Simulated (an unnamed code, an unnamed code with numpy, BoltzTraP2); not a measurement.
# Strain and the band edges of LuAlN2 (invented, alpha-NaFeO2 type), part 2 of 2

What does a small strain do to the gap and valleys of LuAlN2 (invented, alpha-NaFeO2 type)? The cell was relaxed beforehand at this level; its volume lies 9.8 % over that of the starting entry.

unnamed code; DFT PBE, scalar-relativistic, plane waves, PAW.

So far. Step 5 (Strained cell: uniform, -0.5 %): The pressure is 3.07 GPa.

### Step 8. Strained cell: along z, +0.5 %

A stretch along z gives the potentials and stresses for that axis.

The input, input.yaml:

```yaml
crystal:
  lattice:
    - [1.582237731, 0.91350555, 5.112221552]
    - [-1.582237731, 0.91350555, 5.112221552]
    - [0.0, -1.8270105897, 5.1122216441]
  atoms:
    - { symbol: Al, position: [1.0, 0.0, 0.0] }
    - { symbol: Lu, position: [0.5, 0.5, 0.5] }
    - { symbol: "N", position: [0.2594583933, 0.2594583933, 0.2594583933] }
    - { symbol: "N", position: [0.7405416067, 0.7405416067, 0.7405416067] }
kpoints:
  mp_grid: { grid: [9, 9, 9] }
hamiltonian:
  xc: pbe
scf:
  occupations: { method: gaussian, width: 0.01 }
  n_extra_bands: 7
output:
  forces: true
  stress: true
  eigenvalues: true
  eigenstates:
    kpoints: [[0.0, 0.5, 0.5], [0.5, 0.0, 0.5], [0.5, 0.5, 0.0], [0.0, 0.0, 0.0]]
  write_potential: true
  volumetric_format: npy
relax:
  adjacent_minimum: "off"
  f_tol: 0.002
  max_steps: 30
```

On the command line:

```sh
> dft run input.yaml --threads 2 --pin off --max-ram 5120MiB --backend cpu --events-out ev --progress --plain --runs-dir out
```

Numbers of over 12 decimals in the logs are rounded to 6 here.

The program printed:

```text
[...]
Crystal: 4 atoms, lattice volume = 44.335 Å³
Basis set: ecut = 420 eV, 845 PW (Γ), FFT grids on a1−a2, a2, −a2+a3, exchange–correlation on 48×80×48 points (8 copies of the dense FFT grid, shifted against one another)
Bands: 26, of which v1, the nominal top of the filled ones, is band 19 counted from 1 (18 counted from 0)
Symmetry: 12 space group operations
[...]
--- Relaxed structure (2 steps of the walk, 2 accepted, 0 SCFs on fresh bases) ---
  F+E_penalty+E_count = -16043.09778126 eV   max|allowed force component| = 5.169e-4 eV/Å
  atoms:
    - { symbol: Al, position: [1.000000, 0.0, -5.551115123125783e-17] }
    - { symbol: Lu, position: [0.5, 0.5, 0.500000] }
    - { symbol: N, position: [0.259433, 0.259433, 0.259433] }
    - { symbol: N, position: [0.740567, 0.740567, 0.740567] }
[key lines of the parts left out:]
SCF converged after 6 iterations
Free energy (F): -16043.097781 eV
Fermi energy:    15.032233 eV
P = ⅓ Tr σ = -0.9973 GPa (-9.973 kbar)
```

Elapsed: 3.3 s, on 2 threads of AMD EPYC 9R45, shared host; peak memory 0.44 GiB.

From the run's Fermi level; bands 1 to 19 are filled. Levels at the listed points:

```tsv
k1	k2	k3	band 17 (eV)	band 18 (eV)	band 19 (eV)	band 20 (eV)	band 21 (eV)	band 22 (eV)
0	0.5	0.5	-2.74	-2.459	-1.906	0.3185	4.426	5.624
0.5	0	0.5	-2.74	-2.459	-1.906	0.3185	4.426	5.624
0.5	0.5	0	-2.74	-2.459	-1.906	0.3185	4.426	5.624
0	0	0	-0.8574	-0.8574	-0.3946	2.298	3.892	3.933
```

### Step 9. Strained cell: along z, -0.5 %

The opposite sign, so that central differences cancel the even orders.

input.yaml, as its differences from that of step 8:

```diff
@@ -2,5 +2,5 @@
   lattice:
-    - [1.582237731, 0.91350555, 5.112221552]
-    - [-1.582237731, 0.91350555, 5.112221552]
-    - [0.0, -1.8270105897, 5.1122216441]
+    - [1.582237731, 0.91350555, 5.0613536758]
+    - [-1.582237731, 0.91350555, 5.0613536758]
+    - [0.0, -1.8270105897, 5.061353767]
   atoms:
```

The program printed:

```text
[...]
Crystal: 4 atoms, lattice volume = 43.894 Å³
Basis set: ecut = 420 eV, 833 PW (Γ), FFT grids on a1−a2, a2, −a2+a3, exchange–correlation on 48×72×48 points (8 copies of the dense FFT grid, shifted against one another)
Bands: 26, of which v1, the nominal top of the filled ones, is band 19 counted from 1 (18 counted from 0)
Symmetry: 12 space group operations
[...]
--- Relaxed structure (2 steps of the walk, 2 accepted, 0 SCFs on fresh bases) ---
  F+E_penalty+E_count = -16043.09776962 eV   max|allowed force component| = 4.672e-4 eV/Å
  atoms:
    - { symbol: Al, position: [1.0, 5.551115123125783e-17, 0.0] }
    - { symbol: Lu, position: [0.500000, 0.500000, 0.500000] }
    - { symbol: N, position: [0.259480, 0.259480, 0.259480] }
    - { symbol: N, position: [0.740520, 0.740520, 0.740520] }
[key lines of the parts left out:]
SCF converged after 6 iterations
Free energy (F): -16043.097770 eV
Fermi energy:    15.235011 eV
P = ⅓ Tr σ = 1.0227 GPa (10.227 kbar)
```

Wall time 3.2 s (2 threads); peak memory 0.44 GiB; 6 s of CPU time.

From the run's Fermi level; bands 1 to 19 are filled. Levels at the listed points:

```tsv
k1	k2	k3	band 17 (eV)	band 18 (eV)	band 19 (eV)	band 20 (eV)	band 21 (eV)	band 22 (eV)
0	0.5	0.5	-2.751	-2.522	-1.895	0.2962	4.491	5.645
0.5	0	0.5	-2.751	-2.522	-1.895	0.2962	4.491	5.645
0.5	0.5	0	-2.751	-2.522	-1.895	0.2962	4.491	5.645
0	0	0	-0.9114	-0.9114	-0.3729	2.396	3.904	3.904
```

### Step 10. Deformation potentials

Levels of different cells share no zero. Differences between bands need none; single edges are taken against a deep semicore band.

This step: DFT PBE, scalar-relativistic, plane waves, PAW (unnamed code with numpy post-processing).

Numbers from this step:

- modulus for uniform scaling (Voigt): 198 GPa
- conduction volume potential: 5.372 eV, from the deepest semicore band
- valence volume potential: 1.268 eV, from the deepest semicore band
- longitudinal constants: 374.7, 374.7, 438 GPa, along x, y and z of the run's Cartesian frame, ions relaxed
- effective acoustic potentials: 5.14, 1.8 eV, electrons and holes, as the scattering model takes them: the volume part, with a shear part where a uniaxial potential or b and d were obtained; below cubic symmetry the r.m.s. over the strain directions that were run, each counted once
- bulk modulus: 197.9 GPa
- volume deformation potential of the gap: 4.104 eV, dE_gap/dlnV
- pressure coefficient of the gap: -20.7 meV/GPa

Central differences at +-0.005; hydro per unit volume strain; mean over a degenerate set; potential at the nuclei: smooth potential under a Gaussian of 0.2 Å, mean over atoms; neither reference gives absolute potentials. Deformation, by row:

```tsv
strain	band	point	kx (Å⁻¹)	ky (Å⁻¹)	kz (Å⁻¹)	dE/d(strain), from the electrostatic potential at the nuclei (eV)	the same from the deepest semicore band (eV)	lowest branch less the mean (eV)	highest branch less the mean (eV)
hydro	conduction	F	0.993	0.573	-0.412	-	5.372	-	-
hydro	valence	Γ	0	0	0	-	1.268	-	-
xx	conduction	F	0.993	0.573	-0.412	-	5.621	-	-
xx	conduction	F	0	-1.146	-0.412	-	7.635	-	-
xx	valence	Γ	0	0	0	-	2.388	-	-
zz	conduction	F	0.993	0.573	-0.412	-	3.526	-	-
zz	valence	Γ	0	0	0	-	-0.879	-	-
```

One per cent more volume, by uniform scaling, moves the gap of 0.69 eV by +41 meV.

### Step 11. Summary of results

```json
{"modulus for uniform scaling (Voigt)": "198 GPa", "conduction volume potential": "5.372 eV, from the deepest semicore band", "valence volume potential": "1.268 eV, from the deepest semicore band", "longitudinal constants": "374.7, 374.7, 438 GPa, along x, y and z of the run's Cartesian frame, ions relaxed", "effective acoustic potentials": "5.14, 1.8 eV, electrons and holes, as the scattering model takes them: the volume part, with a shear part where a uniaxial potential or b and d were obtained; below cubic symmetry the r.m.s. over the strain directions that were run, each counted once", "bulk modulus": "197.9 GPa", "volume deformation potential of the gap": "4.104 eV, dE_gap/dlnV", "pressure coefficient of the gap": "-20.7 meV/GPa"}
```

**Reading.** The gap changes by 4.10 eV per unit of uniform volume strain, and by -21 meV per GPa of hydrostatic pressure. Uniform shrinking of the cell narrows the gap. Differences between bands need no reference. Shifts of a single edge depend on the reference, and the one used here is not absolute. Spin–orbit coupling is left out, which can shift and split bands of the heavier elements. The structure was built on a prototype and is not known to exist; its stability against other structures was not tested.

[Launcher and loader lines and one remark on files are left out of these logs.]

[Logs are printed without paths, hosts, clocks, repeated set-up lines and the standing remarks that a program may print on its own settings, such as how far it seeks lower states.]

[Hosts, paths, dates, database ids (printed as entryN), source tags and the programs' standing remarks are cut or masked in the printed files.]
